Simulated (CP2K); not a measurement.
# Core excitations of methyl vinyl ketone, part 2 of 2

Where do the core excitations of methyl vinyl ketone lie (C K edge), and which settings decide that?

CP2K 2026.2; core excitations of methyl vinyl ketone by linear-response TDDFT with core-valence separation.

So far. Step 2 (Geometry): The optimisation converged. Bond lengths (Å): C1–C2 1.340, C2–C3 1.496, C3–C4 1.513, C3–O5 1.231, C–H 1.089 to 1.101.

### Step 4. GW2X correction, C K edge

Level of this step: core excitations by linear-response TDDFT with core-valence separation, all-electron GAPW, PBEh(45%), GW2X correction of the core level (CP2K).

Changed: GW2X switched on. The orbitals of the earlier run with this functional and basis are copied in, so most of the SCF is skipped.

File run.inp:

```
&GLOBAL
  PROJECT mol
  RUN_TYPE ENERGY
  PRINT_LEVEL LOW
  PREFERRED_DIAG_LIBRARY SCALAPACK
&END GLOBAL
&FORCE_EVAL
  &DFT
    BASIS_SET_FILE_NAME EMSL_BASIS_SETS
    POTENTIAL_FILE_NAME POTENTIAL
    AUTO_BASIS RI_XAS MEDIUM
    CHARGE 0
    &MGRID
      CUTOFF 300
      REL_CUTOFF 50
      NGRIDS 5
    &END MGRID
    &QS
      METHOD GAPW
    &END QS
    &POISSON
      PERIODIC NONE
      PSOLVER WAVELET
    &END POISSON
    &SCF
      SCF_GUESS RESTART
      EPS_SCF 1.0E-07
      MAX_SCF 60
    &END SCF
    &XC
      &XC_FUNCTIONAL
        &HYB_GGA_XC_PBEH
          _BETA 0.45
        &END HYB_GGA_XC_PBEH
      &END XC_FUNCTIONAL
      &HF
        FRACTION 0.45
        &MEMORY
          MAX_MEMORY 3600
        &END MEMORY
      &END HF
    &END XC
    &XAS_TDP
      &DONOR_STATES
        DEFINE_EXCITED BY_INDEX
        ATOM_LIST 1 2 3 4
        STATE_TYPES 1s 1s 1s 1s
        N_SEARCH 5
        LOCALIZE
      &END DONOR_STATES
      TAMM_DANCOFF T
      N_EXCITED 30
      GRID C 150 200
      &KERNEL
        RI_REGION 3
        &XC_FUNCTIONAL
          &HYB_GGA_XC_PBEH
            _BETA 0.45
          &END HYB_GGA_XC_PBEH
        &END XC_FUNCTIONAL
        &EXACT_EXCHANGE
          FRACTION 0.45
        &END EXACT_EXCHANGE
      &END KERNEL
      &GW2X
      &END GW2X
    &END XAS_TDP
    &LOCALIZE
    &END LOCALIZE
  &END DFT
  &SUBSYS
    &CELL
      ABC 14 14 14
      PERIODIC NONE
    &END CELL
    &TOPOLOGY
      &CENTER_COORDINATES
      &END CENTER_COORDINATES
    &END TOPOLOGY
    &COORD
      C    -2.022864   -0.076042    0.358002
      C    -0.835237   -0.178824   -0.252942
      C     0.430857    0.248108    0.419198
      C     1.710401    0.024208   -0.357168
      O     0.432767    0.750480    1.542965
      H    -2.077602    0.330871    1.369132
      H    -2.947353   -0.389775   -0.125515
      H    -0.757783   -0.587440   -1.263113
      H     1.833841   -1.047351   -0.578767
      H     2.569842    0.384785    0.216232
      H     1.663131    0.540981   -1.328026
    &END COORD
    &KIND C
      BASIS_SET aug-cc-pVDZ
      POTENTIAL ALL
    &END KIND
    &KIND O
      BASIS_SET aug-cc-pVDZ
      POTENTIAL ALL
    &END KIND
    &KIND H
      BASIS_SET aug-cc-pVDZ
      POTENTIAL ALL
    &END KIND
  &END SUBSYS
&END FORCE_EVAL
```

Started as:

```
$ OMP_NUM_THREADS=2 cp2k.psmp -i run.inp -o run.out
```

Numbers of over 12 decimals in the logs are rounded to 6 here.

What it wrote:

```text
 [... SCF ...]
 Total energy:                                              -231.007910
 [...]
  # Start of calculations for donor state of type 1s for atom   2 of kind C
    The following localized MO(s) have been associated with the donor state(s)
    based on the overlap with the components of a minimal STO basis:
                                             Spin   MO index     overlap(sum)
                                                1          4          0.98598
    The next best overlap for spin 1 is 0.00000 for MO with index    1
    Mulliken population analysis retricted to the associated MO(s) yields:
                                                  Spin  MO index     charge
                                                     1         4      0.985
    - GW2X correction for donor MO with spin  1 and MO index    4:
                             iteration                convergence (eV)
                                     1                       11.267282
                                     2                        1.806312
                                     3                        0.019549
                                     4                        0.000002
      Final GW2X shift for this donor MO (eV):   6.013794
    Calculations done:
    First singlet XAS excitation energy (eV):                286.616791
    Ionization potentials for XPS (GW2X):                    292.423307
  # Start of calculations for donor state of type 1s for atom   3 of kind C
    The following localized MO(s) have been associated with the donor state(s)
    based on the overlap with the components of a minimal STO basis:
                                             Spin   MO index     overlap(sum)
                                                1          2          0.99061
    The next best overlap for spin 1 is 0.00000 for MO with index    1
    Mulliken population analysis retricted to the associated MO(s) yields:
                                                  Spin  MO index     charge
                                                     1         2      0.990
    - GW2X correction for donor MO with spin  1 and MO index    2:
                             iteration                convergence (eV)
[...]
Final GW2X shift for this donor MO (eV):   6.520943
    Calculations done:
    First singlet XAS excitation energy (eV):                288.240102
    Ionization potentials for XPS (GW2X):                    295.118842
  # Computing the RI 3-center Exchange integrals for batch    2(/   2) of 2 atoms of kind: C
  # Start of calculations for donor state of type 1s for atom   1 of kind C
    The following localized MO(s) have been associated with the donor state(s)
    based on the overlap with the components of a minimal STO basis:
                                             Spin   MO index     overlap(sum)
                                                1          3          0.98702
    The next best overlap for spin 1 is 0.00000 for MO with index    1
    Mulliken population analysis retricted to the associated MO(s) yields:
                                                  Spin  MO index     charge
                                                     1         3      0.986
    - GW2X correction for donor MO with spin  1 and MO index    3:
                             iteration                convergence (eV)
[...]
Final GW2X shift for this donor MO (eV):   6.193052
    Calculations done:
    First singlet XAS excitation energy (eV):                286.313554
    Ionization potentials for XPS (GW2X):                    292.774155
  # Start of calculations for donor state of type 1s for atom   4 of kind C
    The following localized MO(s) have been associated with the donor state(s)
    based on the overlap with the components of a minimal STO basis:
                                             Spin   MO index     overlap(sum)
                                                1          5          0.98983
    The next best overlap for spin 1 is 0.00000 for MO with index    1
    Mulliken population analysis retricted to the associated MO(s) yields:
                                                  Spin  MO index     charge
                                                     1         5      0.989
    - GW2X correction for donor MO with spin  1 and MO index    5:
                             iteration                convergence (eV)
[...]
2                        1.340962
                                     3                        0.009069
      Final GW2X shift for this donor MO (eV):   6.436495
    Calculations done:
    First singlet XAS excitation energy (eV):                288.662378
    Ionization potentials for XPS (GW2X):                    292.528885
  !===========================================================================!
  !     End of TDDFPT driven X-rays absorption spectroscopy calculations      !
  !===========================================================================!
 ENERGY| Total FORCE_EVAL ( QS ) energy [hartree]           -229.821689
```

Elapsed: 34 s, on 2 threads of Arm Neoverse V1, shared host; peak memory 2 GiB; 60 s of CPU time.

The closing ENERGY line (-229.822 Ha) differs from the SCF total energy (-231.008 Ha); it is printed after the GW2X step and isn't used here.

Against PBEh(45%) in aug-cc-pVDZ, the leading lines move by +6.19 eV (C1, to 286.31), +6.02 eV (C2, to 286.62), +6.52 eV (C3, to 288.24) and +6.44 eV (C4, to 290.83).

| atom | GW2X shift (eV) | core ionisation energy (eV) | leading line (eV) | term value (eV) |
| --- | --- | --- | --- | --- |
| C1 | 6.19 | 292.77 | 286.31 | 6.46 |
| C2 | 6.01 | 292.42 | 286.62 | 5.80 |
| C3 | 6.52 | 295.12 | 288.24 | 6.88 |
| C4 | 6.44 | 292.53 | 290.83 | 1.70 |

### Step 5. Another basis, C K edge

Changed: basis from aug-cc-pVDZ to 6-31G*.

File run.inp:

```
&GLOBAL
  PROJECT mol
  RUN_TYPE ENERGY
  PRINT_LEVEL LOW
  PREFERRED_DIAG_LIBRARY SCALAPACK
&END GLOBAL
&FORCE_EVAL
  &DFT
    BASIS_SET_FILE_NAME EMSL_BASIS_SETS
    POTENTIAL_FILE_NAME POTENTIAL
    AUTO_BASIS RI_XAS MEDIUM
    CHARGE 0
    &MGRID
      CUTOFF 300
      REL_CUTOFF 50
      NGRIDS 5
    &END MGRID
    &QS
      METHOD GAPW
    &END QS
    &POISSON
      PERIODIC NONE
      PSOLVER WAVELET
    &END POISSON
    &SCF
      SCF_GUESS ATOMIC
      EPS_SCF 1.0E-07
      MAX_SCF 60
    &END SCF
    &XC
      &XC_FUNCTIONAL
        &HYB_GGA_XC_PBEH
          _BETA 0.45
        &END HYB_GGA_XC_PBEH
      &END XC_FUNCTIONAL
      &HF
        FRACTION 0.45
        &MEMORY
          MAX_MEMORY 3600
        &END MEMORY
      &END HF
    &END XC
    &XAS_TDP
      &DONOR_STATES
        DEFINE_EXCITED BY_INDEX
        ATOM_LIST 1 2 3 4
        STATE_TYPES 1s 1s 1s 1s
        N_SEARCH 5
        LOCALIZE
      &END DONOR_STATES
      TAMM_DANCOFF T
      N_EXCITED 30
      GRID C 150 200
      &KERNEL
        RI_REGION 3
        &XC_FUNCTIONAL
          &HYB_GGA_XC_PBEH
            _BETA 0.45
          &END HYB_GGA_XC_PBEH
        &END XC_FUNCTIONAL
        &EXACT_EXCHANGE
          FRACTION 0.45
        &END EXACT_EXCHANGE
      &END KERNEL
    &END XAS_TDP
    &LOCALIZE
    &END LOCALIZE
  &END DFT
  &SUBSYS
    &CELL
      ABC 14 14 14
      PERIODIC NONE
    &END CELL
    &TOPOLOGY
      &CENTER_COORDINATES
      &END CENTER_COORDINATES
    &END TOPOLOGY
    &COORD
      C    -2.022864   -0.076042    0.358002
      C    -0.835237   -0.178824   -0.252942
      C     0.430857    0.248108    0.419198
      C     1.710401    0.024208   -0.357168
      O     0.432767    0.750480    1.542965
      H    -2.077602    0.330871    1.369132
      H    -2.947353   -0.389775   -0.125515
      H    -0.757783   -0.587440   -1.263113
      H     1.833841   -1.047351   -0.578767
      H     2.569842    0.384785    0.216232
      H     1.663131    0.540981   -1.328026
    &END COORD
    &KIND C
      BASIS_SET 6-31G*
      POTENTIAL ALL
    &END KIND
    &KIND O
      BASIS_SET 6-31G*
      POTENTIAL ALL
    &END KIND
    &KIND H
      BASIS_SET 6-31G*
      POTENTIAL ALL
    &END KIND
  &END SUBSYS
&END FORCE_EVAL
```

What it wrote:

```text
 [... SCF ...]
 Total energy:                                              -230.972636
 [...]
  # Start of calculations for donor state of type 1s for atom   2 of kind C
    The following localized MO(s) have been associated with the donor state(s)
    based on the overlap with the components of a minimal STO basis:
                                             Spin   MO index     overlap(sum)
                                                1          4          0.99765
[...]
Mulliken population analysis retricted to the associated MO(s) yields:
                                                  Spin  MO index     charge
                                                     1         5      0.998
    Calculations done:
    First singlet XAS excitation energy (eV):                282.297994
  !===========================================================================!
  !     End of TDDFPT driven X-rays absorption spectroscopy calculations      !
  !===========================================================================!
 ENERGY| Total FORCE_EVAL ( QS ) energy [hartree]           -230.972636
```

Run time: 48 s. Hardware: 2 threads; peak memory 1.5 GiB; 74 s of CPU time.

Against PBEh(45%) in aug-cc-pVDZ, the leading lines move by -0.03 eV (C1, to 280.09), +0.04 eV (C2, to 280.64) and +0.05 eV (C3, to 281.77). For C4 the rule picks another line of the list in the two runs, so no shift is given. The next line of C1 over the strength cut lies 5.84 eV higher, against 4.45.

| atom | energy (eV) | states | strength, one atom |
| --- | --- | --- | --- |
| C1 (bonded to C and 2 H) | 280.09 | 1 | 0.0525 |
|  | 285.93 | 1 | 0.0263 |
|  | 286.00 | 1 | 0.0063 |
|  | 286.66 | 1 | 0.0231 |
| C2 (bonded to 2 C and H) | 280.64 | 1 | 0.0336 |
|  | 284.33 | 1 | 0.0219 |
|  | 285.57 | 1 | 0.0318 |
|  | 287.85 | 1 | 0.0129 |
| C3 (bonded to 2 C and O) | 281.77 | 1 | 0.0620 |
|  | 286.86 | 1 | 0.0125 |
|  | 289.24 | 1 | 0.0072 |
|  | 289.92 | 1 | 0.0108 |
| C4 (bonded to C and 3 H) | 284.93 | 1 | 0.0262 |
|  | 285.27 | 1 | 0.0241 |
|  | 285.79 | 1 | 0.0377 |
|  | 287.11 | 1 | 0.0257 |

### Step 6. The C K edge level by level

| level | exact exchange (%) | C1 (eV) | C2 (eV) | C3 (eV) | C4 (eV) |
| --- | --- | --- | --- | --- | --- |
| PBEh(45%) | 45 | 280.12 | 280.60 | 281.72 | 284.39* |
| PBEh(45%) + GW2X | 45 | 286.31 | 286.62 | 288.24 | 290.83* |

Leading lines; a star marks one with a weaker line over the strength cut below it.

### Step 7. Outcome

```json
{
  "C 1s ionisation energy, PBEh(45%) + GW2X": "C1 292.77, C2 292.42, C3 295.12 and C4 292.53 eV",
  "C K edge, leading lines, PBEh(45%) + GW2X": "C1 286.31 eV, C2 286.62 eV, C3 288.24 eV and C4 290.83 eV"
}
```

What this shows: At PBEh(45%) + GW2X the leading lines run from C1 (bonded to C and 2 H) to C4 (bonded to C and 3 H) over 4.52 eV. Not shown: BHandHLYP + GW2X at the C K edge and BHandHLYP at the C K edge, which gave a spurious low root or one that runs against the share of exact exchange. Lines are vertical, at one geometry, with no vibrational structure. GW2X ionisation energies and lines can be off by 1 to 2 eV either way, and a good line position may hide errors that cancel. These values hold no scalar relativity, about 0.1 eV for C 1s. Rydberg lines, and the discretised continuum above threshold, depend on the basis and the box.

[Banner, clock and machine lines of the logs are left out without a mark of their own.]

[Logs are printed without paths, hosts, clocks, repeated set-up lines and the standing remarks that a program may print on its own settings, such as how far it seeks lower states.]

[Hosts, paths, dates, database ids (printed as entryN), source tags and the programs' standing remarks are cut or masked in the printed files.]
